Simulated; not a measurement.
# What YbSn (P4/mmm) distorts into

Which phase does YbSn (P4/mmm) fall into along its unstable mode, and how much energy does it gain?

Calculated with an electronic-structure code; DFT PBEsol, scalar-relativistic, plane waves, PAW.

### Step 1. Starting point

Symmetry: P4/mmm, No. 123, tetragonal system. Conventional cell: a = 3.387 Å, b = 3.387 Å, c = 4.380 Å, α = 90.00°, β = 90.00°, γ = 90.00°. Yb has 8 Sn at 3.25 Å and 4 Yb at 3.39 Å nearest. Nearest to Sn lie 8 Yb at 3.25 Å and 4 Sn at 3.39 Å. Farther neighbours are not listed.

### Step 2. The dispersion

The cell comes from relaxations at this level that are not shown. Stability and thermal properties need the whole zone. Linear response on a 4×4×4 q mesh gives force constants as far as a supercell of that size would.

Input file input.yaml:

```yaml
crystal:
  lattice:
    - [3.3869774034, 0.0, 0.0]
    - [0.0, 3.3869774034, 0.0]
    - [0.0, 0.0, 4.3800751451]
  atoms:
    - { symbol: Yb, position: [0.5, 0.5, 0.5] }
    - { symbol: Sn, position: [0.0, 0.0, 0.0] }
kpoints:
  mp_grid: { grid: [12, 12, 12] }
hamiltonian:
  xc: pbesol
scf:
  occupations: { method: methfessel_paxton, width: 0.2 }
output:
  eigenvalues: true
phonons:
  method: dfpt
  qmesh: [4, 4, 4]
  temperatures: { t_max: 1000, t_step: 50 }
  qpath:
    path:
      - [[0.0, 0.0, 0.0], [0.0, 0.5, 0.0], [0.5, 0.5, 0.0], [0.0, 0.0, 0.0], [0.0, 0.0, 0.5], [0.0, 0.5, 0.5], [0.5, 0.5, 0.5], [0.0, 0.0, 0.5]]
      - [[0.0, 0.5, 0.0], [0.0, 0.5, 0.5]]
      - [[0.5, 0.5, 0.0], [0.5, 0.5, 0.5]]
    npoints: 10
```

Command:

```console
> dft run input.yaml --threads 4 --pin off --max-ram 14336MiB --backend cpu --events-out ev --progress --plain --runs-dir out
```

Numbers of over 12 decimals in the logs are rounded to 6 here.

Log:

```text
Engine: dft, aarch64-unknown-linux-gnu
Pseudopotentials: kind: paw
Pseudopotential: Yb, paw, valence charge 24, recommended cutoff 420 eV (normal), Yb.paw
Pseudopotential: Sn, paw, valence charge 14, recommended cutoff 420 eV (normal), Sn.paw
Functional definition: PBEsol
  exchange = pbesol_x
  correlation = pbesol_c
Crystal: 2 atoms, lattice volume = 50.247 Å³
Basis set: ecut = 420 eV, 1011 PW (Γ), exchange–correlation on 48×48×60 points (8 copies of the dense FFT grid, shifted against one another)
Bands: 23, of which v1, the nominal top of the filled ones, is band 19 counted from 1 (18 counted from 0)
Symmetry: 16 space group operations
k-points: 196 of 1728
Non-local potential: Yb, projectors of the file, l = 0: 3, l = 1: 2, l = 2: 2, l = 3: 3
Non-local potential: Sn, projectors of the file, l = 0: 2, l = 1: 2, l = 2: 2, l = 3: 2
PAW form: soft (Blöchl's): semilocal exchange-correlation on the pseudo side does not see the compensation charge
PAW frozen core: Yb, regenerated for the run's functional, and the local potential with it (the file was generated under x = pbe(κ = 0.804, μ = 0.219515), c = pbe(β = 0.066725))
PAW frozen core: Sn, regenerated for the run's functional, and the local potential with it (the file was generated under x = pbe(κ = 0.804, μ = 0.219515), c = pbe(β = 0.066725))
PAW one-centre angular grid: Yb, 590 points (default); XC on 64 Gauss nodes
PAW one-centre angular grid: Sn, 590 points (default); XC on 64 Gauss nodes
Initial density: superposition of atomic densities (chi_scale 0.1, normalization cell)
Initial wavefunctions: pseudopotential atomic-orbital guess
Functional: x = pbesol(κ = 0.804, μ = 0.123457), c = pbesol(β = 0.046)
SCF iter   1: F=—  HF=-19627.682781 eV  |F-HF|=—  |Δ(HF+E_count)|=         —  Δρ=2.05e-2  dr2=2.09e-1  ethr=3.10e-3  ⟨swp⟩=5.4  Hψ=18479  notcnv=0
preconditioner: auto → Kerker (q_TF=auto, 2.604 Å⁻¹)  [metal: Δε(μ)=0.008 eV  Ē_g=13.050 eV  σ=0.200 eV  W_gap=0.04  n_scr=14 (ndim 8)  ℏωp=31.4 eV  f_vac=0.000  D(μ)=6.65/eV (n_scr^D=98)]
SCF iter   2: F=—  HF=-19627.648953 eV  |F-HF|=—  |Δ(HF+E_count)|=   3.38e-2  S|Δr|=    0.00e0  Δρ=1.33e-2  dr2=8.82e-2  ethr=5.49e-4  ⟨swp⟩=2.4  Hψ=9650  notcnv=0
SCF iter   3: F=—  HF=-19627.653780 eV  |F-HF|=—  |Δ(HF+E_count)|=   4.83e-3  S|Δr|=    0.00e0  Δρ=7.29e-3  dr2=2.05e-2  ethr=2.32e-4  ⟨swp⟩=2.0  Hψ=7935  notcnv=0
SCF iter   4: F=—  HF=-19627.642535 eV  |F-HF|=—  |Δ(HF+E_count)|=   1.12e-2  S|Δr|=    0.00e0  Δρ=4.00e-3  dr2=5.96e-3  ethr=5.40e-5  ⟨swp⟩=2.2  Hψ=7770  notcnv=0
SCF iter   5: F=—  HF=-19627.641570 eV  |F-HF|=—  |Δ(HF+E_count)|=   9.65e-4  S|Δr|=    0.00e0  Δρ=1.97e-3  dr2=1.26e-3  ethr=1.57e-5  ⟨swp⟩=1.0  Hψ=5764  notcnv=0
SCF iter   6: F=—  HF=-19627.641707 eV  |F-HF|=—  |Δ(HF+E_count)|=   1.37e-4  S|Δr|=    0.00e0  Δρ=1.98e-3  dr2=7.60e-4  ethr=3.32e-6  ⟨swp⟩=2.3  Hψ=7851  notcnv=0
SCF iter   7: F=—  HF=-19627.641287 eV  |F-HF|=—  |Δ(HF+E_count)|=   4.21e-4  S|Δr|=    0.00e0  Δρ=5.73e-4  dr2=7.89e-5  ethr=2.00e-6  ⟨swp⟩=2.0  Hψ=7115  notcnv=0
SCF iter   8: F=—  HF=-19627.641269 eV  |F-HF|=—  |Δ(HF+E_count)|=   1.79e-5  S|Δr|=    0.00e0  Δρ=3.51e-4  dr2=3.01e-5  ethr=2.08e-7  ⟨swp⟩=1.6  Hψ=5116  notcnv=0
SCF iter   9: F=—  HF=-19627.641256 eV  |F-HF|=—  |Δ(HF+E_count)|=   1.27e-5  S|Δr|=    0.00e0  Δρ=4.91e-5  dr2=1.78e-6  ethr=7.93e-8  ⟨swp⟩=1.6  Hψ=4891  notcnv=0
SCF iter  10: F=—  HF=-19627.641256 eV  |F-HF|=—  |Δ(HF+E_count)|=   4.01e-7  S|Δr|=    0.00e0  Δρ=5.15e-5  dr2=9.13e-7  ethr=4.69e-9  ⟨swp⟩=2.1  Hψ=7747  notcnv=0
[...]
SCF iter  14: F=—  HF=-19627.641256 eV  |F-HF|=—  |Δ(HF+E_count)|=  2.66e-10  S|Δr|=    0.00e0  Δρ=4.95e-7  dr2=1.09e-10  ethr=2.65e-12  ⟨swp⟩=2.2  Hψ=6710  notcnv=0
SCF iter  15: F=-19627.641256 eV  HF=-19627.641256 eV  |F-HF|=0.00e0  |Δ(HF+E_count)|=  3.27e-11  S|Δr|=    0.00e0  Δρ=9.65e-8  dr2=2.94e-12  ethr=1.00e-12  ⟨swp⟩=6.2  Hψ=27698  notcnv=0
the search or the solves at the SCF's close seem to have found levels that the self-consistency loop had missed (the run counts 1). By its estimate they hold under 1e-12 electrons; where the run keeps them, the occupations were computed again with them
SCF 1 converged in 15 iterations: F = -19627.641256 eV  dr2 = 2.94e-12
  greatest PAW one-centre occupation: 0.997 electrons in one spin orbital (limit 2), on the Yb atom at site 0 (counted from 0), in its partial waves of l = 0
Initial density: read from a saved state, or passed on in memory by an earlier SCF of this step, an earlier step, the calling program or the single point that the run made first
iter 1 solved again at ethr=9.30e-8 eV; its pass at ethr=3.10e-3 eV (dr2=3.53e-5 eV) is discarded
SCF iter   1: F=—  HF=-19627.641256 eV  |F-HF|=—  |Δ(HF+E_count)|=         —  Δρ=2.61e-6  dr2=2.68e-9  ethr=9.30e-8  ⟨swp⟩=4.1  Hψ=35902  notcnv=0
eigensolver tolerance schedule: the retry pair's looser diagonalisation over-reported the residual by 13178.75 of it (diagonalisation noise at 0.65 of the residual, at the tolerance the schedule requests for it); recorded, not acted on — ethr = c·dr2/N_el stays at c = 1.0e-1
preconditioner: auto → Kerker (q_TF=auto, 2.604 Å⁻¹)  [metal: Δε(μ)=0.006 eV  Ē_g=13.274 eV  σ=0.200 eV  W_gap=0.02  n_scr=14 (ndim 8)  ℏωp=31.4 eV  f_vac=0.000  D(μ)=5.78/eV (n_scr^D=82)]
SCF iter   2: F=—  HF=-19627.641256 eV  |F-HF|=—  |Δ(HF+E_count)|=   3.61e-7  S|Δr|=    0.00e0  Δρ=3.07e-6  dr2=1.51e-9  ethr=7.05e-12  ⟨swp⟩=3.9  Hψ=13360  notcnv=0
SCF iter   3: F=—  HF=-19627.641256 eV  |F-HF|=—  |Δ(HF+E_count)|=  8.73e-10  S|Δr|=    0.00e0  Δρ=9.02e-7  dr2=3.56e-10  ethr=3.98e-12  ⟨swp⟩=1.0  Hψ=4531  notcnv=0
SCF iter   4: F=—  HF=-19627.641256 eV  |F-HF|=—  |Δ(HF+E_count)|=  1.82e-11  S|Δr|=    0.00e0  Δρ=7.74e-7  dr2=2.01e-10  ethr=1.00e-12  ⟨swp⟩=1.0  Hψ=4513  notcnv=0
SCF iter   5: F=—  HF=-19627.641256 eV  |F-HF|=—  |Δ(HF+E_count)|=  2.18e-11  S|Δr|=    0.00e0  Δρ=4.39e-7  dr2=7.13e-11  ethr=1.00e-12  ⟨swp⟩=1.0  Hψ=4508  notcnv=0
SCF iter   6: F=—  HF=-19627.641256 eV  |F-HF|=—  |Δ(HF+E_count)|=  3.64e-12  S|Δr|=    0.00e0  Δρ=2.89e-7  dr2=3.15e-11  ethr=1.00e-12  ⟨swp⟩=1.0  Hψ=4508  notcnv=0
SCF iter   7: F=-19627.641256 eV  HF=-19627.641256 eV  |F-HF|=0.00e0  |Δ(HF+E_count)|=  7.28e-12  S|Δr|=    0.00e0  Δρ=7.66e-8  dr2=2.75e-12  ethr=1.00e-12  ⟨swp⟩=2.3  Hψ=13707  notcnv=0
SCF 2 converged in 7 iterations: F = -19627.641256 eV  dr2 = 2.75e-12
phonons: the bands overlap, so this run is a metal and interpolates without the dipole-dipole term. If the crystal is really an insulator or semiconductor, its LO-TO splitting is missing
NSCF: frozen V_eff on 196 k-points
NSCF: frozen V_eff on 343 k-points
[...]
NSCF: frozen V_eff on 686 k-points
DFPT response loops at q = (0, -0.5, -0.5) (fractional): mixed as the last ones told, above
NSCF: frozen V_eff on 2016 k-points
DFPT response loops at q = (0.25, 0.25, 0) (fractional): mixed as the last ones told, above
NSCF: frozen V_eff on 3456 k-points
DFPT response loops at q = (0.25, 0.25, 0.25) (fractional): mixed as the last ones told, above
NSCF: frozen V_eff on 2016 k-points
DFPT response loops at q = (0.25, 0.25, -0.5) (fractional): mixed as the last ones told, above
NSCF: frozen V_eff on 1176 k-points
DFPT response loops at q = (0.25, -0.5, 0) (fractional): mixed as the last ones told, above
NSCF: frozen V_eff on 2016 k-points
DFPT response loops at q = (0.25, -0.5, 0.25) (fractional): mixed as the last ones told, above
NSCF: frozen V_eff on 1176 k-points
DFPT response loops at q = (0.25, -0.5, -0.5) (fractional): mixed as the last ones told, above
NSCF: frozen V_eff on 686 k-points
DFPT response loops at q = (-0.5, -0.5, 0) (fractional): mixed as the last ones told, above
NSCF: frozen V_eff on 1176 k-points
DFPT response loops at q = (-0.5, -0.5, 0.25) (fractional): mixed as the last ones told, above
NSCF: frozen V_eff on 686 k-points
DFPT response loops at q = (-0.5, -0.5, -0.5) (fractional): mixed as the last ones told, above
SCF converged after 15 iterations
Stability not checked: this state was not tested for a lower state beside it, because cold or Methfessel-Paxton smearing, or corrected tetrahedra, fill the levels in a way that the test cannot read (fill_not_monotonic; see scf.lower_state_search)
Free energy (F): -19627.641256 eV
Harris-Foulkes:  -19627.641256 eV  (|F-HF|=0.00e0)
Internal energy: -19627.760124 eV  (E = F + TS)
E sigma→0 (E₀):  -19627.670973 eV
Entropy (-TS):   0.118868 eV (59.434 meV/atom)
Fermi energy:    13.719344 eV
--- Per-component energies (eV) ---
  E_band       = 38.472490
  E_kinetic    = 548.059033
  E_local      = -6594.946121  (includes V_loc(G=0)·N_el)
  E_nonlocal   = 521.034396
  E_hartree    = 3053.770998
  E_xc         = -543.745508
  E_vxc        = -303.052041  (∫ρ·V_xc dr)
  E_paw        = -11301.633739  (= ΣΔE_a)
  E_vpaw       = -240.164707  (= ΣTr[D̂ρ^β])
  E_aug_tail   = 0.000002  (compensation charges beyond the density's cutoff)
  E_ewald      = -5311.713218
  E_core_change = 1.414034  (= ΣΔE_core)
  E_smearing   = 0.118868  (= −TS)
  E_closure    = -0.000000  (closes the sum)
  Σ components = -19627.641256   (vs F -19627.641256, Δ=0.00e0)
--- Band table (eV; the first three rows and the last of 196) ---
  k-point 0: bands = [... 15 lower, 13.4734, 13.4860, 13.4860, 13.8688, 14.3894, 17.4438, 17.4438, 18.8023]
  k-point 1: bands = [... 15 lower, 13.4740, 13.4891, 13.4891, 14.2527, 14.4045, 17.1835, 17.1835, 19.1495]
  k-point 2: bands = [... 15 lower, 13.4753, 13.4984, 13.4984, 14.4462, 14.9947, 16.7317, 16.7317, 19.8607]
  k-point 195: bands = [... 15 lower, 13.5002, 13.5127, 13.5127, 13.5406, 13.5562, 17.0336, 17.9406, 17.9406]
--- Phonons (Γ-DFPT): 4 representative perturbations + reference (Σ response iterations 12) ---
  ASR residual: 6.308e-5 → 0.000e0 eV/Å²; symmetrization residual: 2.720e-5 eV/Å²
  ASR residual per site (eV/Å²): 6.31e-5 1.20e-5
  Γ frequencies (cm⁻¹): 0.00 0.00 0.00 101.12 101.12 133.29
--- Phonons (arbitrary-q DFPT): 18 irreducible q on the 4×4×4 mesh ---
  q = [0.0000, 0.0000, 0.0000] (star 1, of the zone-centre solve; hermiticity 1.18e-5, symmetrization 2.37e-12): -0.00 0.00 0.00 101.12 101.12 133.29
  q = [0.0000, 0.0000, 0.2500] (star 2, 4 solved perturbations in 1848 linear systems a pass and spin channel, the states on 588 of 1728 k-point pairs; hermiticity 1.05e-5, symmetrization 4.85e-12): 37.74 37.74 55.78 93.60 93.60 130.06
  q = [0.0000, 0.0000, -0.5000] (star 1, 4 solved perturbations in 1078 linear systems a pass and spin channel, the states on 343 of 1728 k-point pairs; hermiticity 9.96e-14, symmetrization 6.79e-12): 63.48 63.48 77.74 77.74 85.89 118.11
  q = [0.0000, 0.2500, 0.0000] (star 4, 6 solved perturbations on 588 of 1728 k-point pairs; hermiticity 1.06e-5, symmetrization 1.72e-13): 38.21 47.64 65.54 93.23 104.70 123.32
  q = [0.0000, 0.2500, 0.2500] (star 8, 6 solved perturbations on 1008 of 1728 k-point pairs; hermiticity 6.13e-6, symmetrization 1.80e-13): 39.80 45.21 81.85 88.40 99.27 130.76
  q = [0.0000, 0.2500, -0.5000] (star 4, 6 solved perturbations on 588 of 1728 k-point pairs; hermiticity 9.01e-6, symmetrization 1.40e-13): 47.15 56.36 70.66 80.01 114.52 128.90
  q = [0.0000, -0.5000, 0.0000] (star 2, 6 solved perturbations on 343 of 1728 k-point pairs; hermiticity 1.69e-7, symmetrization 1.15e-7): 56.96 70.67 82.92 97.41 101.20 110.89
  q = [0.0000, -0.5000, 0.2500] (star 4, 6 solved perturbations on 588 of 1728 k-point pairs; hermiticity 8.76e-6, symmetrization 1.62e-8): 44.07 53.96 82.64 87.87 117.90 129.97
  q = [0.0000, -0.5000, -0.5000] (star 2, 6 solved perturbations on 343 of 1728 k-point pairs; hermiticity 6.96e-6, symmetrization 1.32e-13): -16.55 50.05 79.03 82.69 128.27 139.22
  q = [0.2500, 0.2500, 0.0000] (star 4, 4 solved perturbations in 3108 linear systems a pass and spin channel, the states on 1008 of 1728 k-point pairs; hermiticity 1.09e-5, symmetrization 3.77e-12): 53.43 57.31 80.05 95.31 113.67 119.11
  q = [0.2500, 0.2500, 0.2500] (star 8, 4 solved perturbations in 5328 linear systems a pass and spin channel, the states on 1728 of 1728 k-point pairs; hermiticity 5.65e-6, symmetrization 2.88e-12): 54.50 63.16 73.60 105.47 106.02 127.28
  q = [0.2500, 0.2500, -0.5000] (star 4, 4 solved perturbations in 3108 linear systems a pass and spin channel, the states on 1008 of 1728 k-point pairs; hermiticity 7.36e-6, symmetrization 3.52e-12): 46.71 67.07 79.73 91.16 116.08 130.76
  q = [0.2500, -0.5000, 0.0000] (star 4, 6 solved perturbations on 588 of 1728 k-point pairs; hermiticity 5.19e-6, symmetrization 3.62e-8): 57.50 70.37 77.93 111.75 112.17 115.24
  q = [0.2500, -0.5000, 0.2500] (star 8, 6 solved perturbations on 1008 of 1728 k-point pairs; hermiticity 7.98e-6, symmetrization 3.46e-8): 50.24 75.97 79.21 104.23 115.54 127.33
  q = [0.2500, -0.5000, -0.5000] (star 4, 6 solved perturbations on 588 of 1728 k-point pairs; hermiticity 8.38e-6, symmetrization 1.89e-8): 44.93 76.60 85.12 94.55 118.65 133.66
  q = [-0.5000, -0.5000, 0.0000] (star 1, 4 solved perturbations in 1078 linear systems a pass and spin channel, the states on 343 of 1728 k-point pairs; hermiticity 5.90e-6, symmetrization 1.26e-10): 60.67 60.67 69.85 111.57 125.61 125.61
  q = [-0.5000, -0.5000, 0.2500] (star 2, 4 solved perturbations in 1848 linear systems a pass and spin channel, the states on 588 of 1728 k-point pairs; hermiticity 8.27e-6, symmetrization 4.33e-8): 71.28 71.28 74.04 115.53 115.53 122.56
  q = [-0.5000, -0.5000, -0.5000] (star 1, 4 solved perturbations in 1078 linear systems a pass and spin channel, the states on 343 of 1728 k-point pairs; hermiticity 4.94e-10, symmetrization 3.18e-10): 76.19 89.79 89.79 96.96 96.96 129.05
  sum rule: each row above includes the acoustic sum rule's correction from the zone centre's row sums; it moved no ω² by more than (0.31 cm⁻¹)²
  mesh force constants: q→R imaginary residual 2.80e-18; ASR residual 6.308e-5 → 0.000e0 eV/Å²; symmetrization residual 8.882e-16 eV/Å²
  interpolated dispersion: 93 rows × 6 modes
  density of states and harmonic sums: on the 20×20×16 q-mesh, interpolated from the force constants of a 4×4×4 supercell (no non-analytic term)
  largest difference from the sums on the solved wave vectors: F 2.42e-2 eV, S 3.05e-5 and C_V 6.30e-6 eV/K
  zero-point energy: 0.032093 eV/cell   skipped modes (ω ≤ 0): 9, of them read as no rigid motion or as one in doubt: 6 (4.687e-3 modes/cell left out, lowest -16.55 cm⁻¹)   left out of the sums: 8.59e-4 of the cell's modes: C_V's classical limit lies that fraction below 3 k_B per atom; for a crystal, a wire or a layer, F and S can be off by more, and a phonons.interpolated_qmesh denser along its periods is the remedy for the sampling
```

Wall time 29 min (4 threads of Arm Neoverse V1, shared host); peak memory 5.1 GiB; 1.9 h of CPU time.

Reading the cycles: dr2 is the Hartree energy of the density residual (eV), the measure of convergence; HF is the Harris–Foulkes estimate of the energy, which meets the free energy F at convergence.

This step gave:

```yaml
volume_per_atom: 25.12 Å³
gap_on_the_k_mesh: 0 eV
sum_rule_residual_before_enforcement: 6.31e-5 eV/Å²
lowest_frequency_on_the_path: -16.55 cm⁻¹
point_group: 4/mmm
highest_frequency_on_the_path_or_at_a_solved_wavevector: 139.2 cm⁻¹
highest_optical_mode_at_the_zone_centre_no_lo_to_term: 133.3 cm⁻¹
lowest_optical_zone_centre_mode: 101.1 cm⁻¹
lowest_mode_on_the_q_mesh_acoustic_modes_at_gamma_apart: -16.55 cm⁻¹
```

Frequencies (cm⁻¹) solved at each irreducible wavevector; negative means imaginary. Frequencies by wavevector, by row:

| q in reciprocal lattice units | star | mode 1 | mode 2 | mode 3 | mode 4 | mode 5 | mode 6 |
| --- | --- | --- | --- | --- | --- | --- | --- |
| 0 0 0 | 1 | 0 | 0 | 0 | 101.1 | 101.1 | 133.3 |
| 0 0 0.25 | 2 | 37.7 | 37.7 | 55.8 | 93.6 | 93.6 | 130.1 |
| 0 0 -0.5 | 1 | 63.5 | 63.5 | 77.7 | 77.7 | 85.9 | 118.1 |
| 0 0.25 0 | 4 | 38.2 | 47.6 | 65.5 | 93.2 | 104.7 | 123.3 |
| 0 0.25 0.25 | 8 | 39.8 | 45.2 | 81.8 | 88.4 | 99.3 | 130.8 |
| 0 0.25 -0.5 | 4 | 47.1 | 56.4 | 70.7 | 80 | 114.5 | 128.9 |
| 0 -0.5 0 | 2 | 57 | 70.7 | 82.9 | 97.4 | 101.2 | 110.9 |
| 0 -0.5 0.25 | 4 | 44.1 | 54 | 82.6 | 87.9 | 117.9 | 130 |
| 0 -0.5 -0.5 | 2 | -16.6 | 50 | 79 | 82.7 | 128.3 | 139.2 |
| 0.25 0.25 0 | 4 | 53.4 | 57.3 | 80 | 95.3 | 113.7 | 119.1 |
| 0.25 0.25 0.25 | 8 | 54.5 | 63.2 | 73.6 | 105.5 | 106 | 127.3 |
| 0.25 0.25 -0.5 | 4 | 46.7 | 67.1 | 79.7 | 91.2 | 116.1 | 130.8 |
| 0.25 -0.5 0 | 4 | 57.5 | 70.4 | 77.9 | 111.8 | 112.2 | 115.2 |
| 0.25 -0.5 0.25 | 8 | 50.2 | 76 | 79.2 | 104.2 | 115.5 | 127.3 |
| 0.25 -0.5 -0.5 | 4 | 44.9 | 76.6 | 85.1 | 94.5 | 118.7 | 133.7 |
| -0.5 -0.5 0 | 1 | 60.7 | 60.7 | 69.8 | 111.6 | 125.6 | 125.6 |
| -0.5 -0.5 0.25 | 2 | 71.3 | 71.3 | 74 | 115.5 | 115.5 | 122.6 |
| -0.5 -0.5 -0.5 | 1 | 76.2 | 89.8 | 89.8 | 97 | 97 | 129.1 |

Interpolated from a 4×4×4 q mesh. Phonon branches along the path, in cm⁻¹:

| point | branch 1 | branch 2 | branch 3 | branch 4 | branch 5 | branch 6 |
| --- | --- | --- | --- | --- | --- | --- |
| Γ | 0 | 0 | 0 | 101 | 101 | 133 |
| halfway | 38 | 48 | 66 | 93 | 105 | 123 |
| X | 57 | 71 | 83 | 97 | 101 | 111 |
| halfway | 58 | 70 | 78 | 112 | 112 | 115 |
| M | 61 | 61 | 70 | 112 | 126 | 126 |
| halfway | 53 | 57 | 80 | 95 | 114 | 119 |
| Γ | 0 | 0 | 0 | 101 | 101 | 133 |
| halfway | 38 | 38 | 56 | 94 | 94 | 130 |
| Z | 64 | 64 | 78 | 78 | 86 | 118 |
| halfway | 47 | 56 | 71 | 80 | 114 | 129 |
| R | -17 | 50 | 79 | 83 | 128 | 139 |
| halfway | 45 | 77 | 85 | 94 | 119 | 134 |
| A | 76 | 90 | 90 | 97 | 97 | 129 |
| halfway | 47 | 67 | 80 | 91 | 116 | 131 |
| Z | 64 | 64 | 78 | 78 | 86 | 118 |
| jump to X | 57 | 71 | 83 | 97 | 101 | 111 |
| halfway | 44 | 54 | 83 | 88 | 118 | 130 |
| R | -17 | 50 | 79 | 83 | 128 | 139 |
| jump to M | 61 | 61 | 70 | 112 | 126 | 126 |
| halfway | 71 | 71 | 74 | 116 | 116 | 123 |
| A | 76 | 90 | 90 | 97 | 97 | 129 |

The phonon branches as a text plot (rows in cm⁻¹):

```
    136 |*                   **        *****              ***
    129 | **               **  **    ** **  *********      **  **
    123 |   *      *****  *      *  *  *  **         *   **  **
    116 |    *    *    ***        ** **     *    ***  ****   **
    110 |     **********  *                     *   *          *
    103 |********       *  ****     *        * *        *
     97 | **  **         * **  *            *******  *  *       *
     91 |   **            *     *  *      ** ****  ** *  *      *
     84 |    *****               **   *******   ***    ******
     78 |   *           **       ***** ***       * *****    *  **
     71 |     **********  *        * **    * ***  *   *      **
     65 |           * ***         ***     *     *  ******    *
     58 |   ************** *    **  **           *   *  **
     52 |  * *           **           ****  *     * *    ****
     45 |   *             *          *             *
     39 |  *               **   *     *    *
     32 |  *                   *                          *
     26 | *                 *  *          *
     19 | *
     13 |*                    *        *                   *
      6 |*                    *
      0 |                    *
     -7 |
    -13 |                               **                  *
         Γ     X     M       Γ    Z     R     A       Z|X  R|M  A
```

Symmetry leaves 18 wavevectors to solve. The lowest mode among them, the acoustic zeros apart, lies at q = (0, -0.5, -0.5) and is imaginary, 16.6i cm⁻¹, so the energy falls along it.

(Continued in part 2 of 3.)

[Logs are printed without paths, hosts, clocks, repeated set-up lines and the standing remarks that a program may print on its own settings, such as how far it seeks lower states.]

[Hosts, paths, dates, database ids (printed as entryN), source tags and the programs' standing remarks are cut or masked in the printed files.]
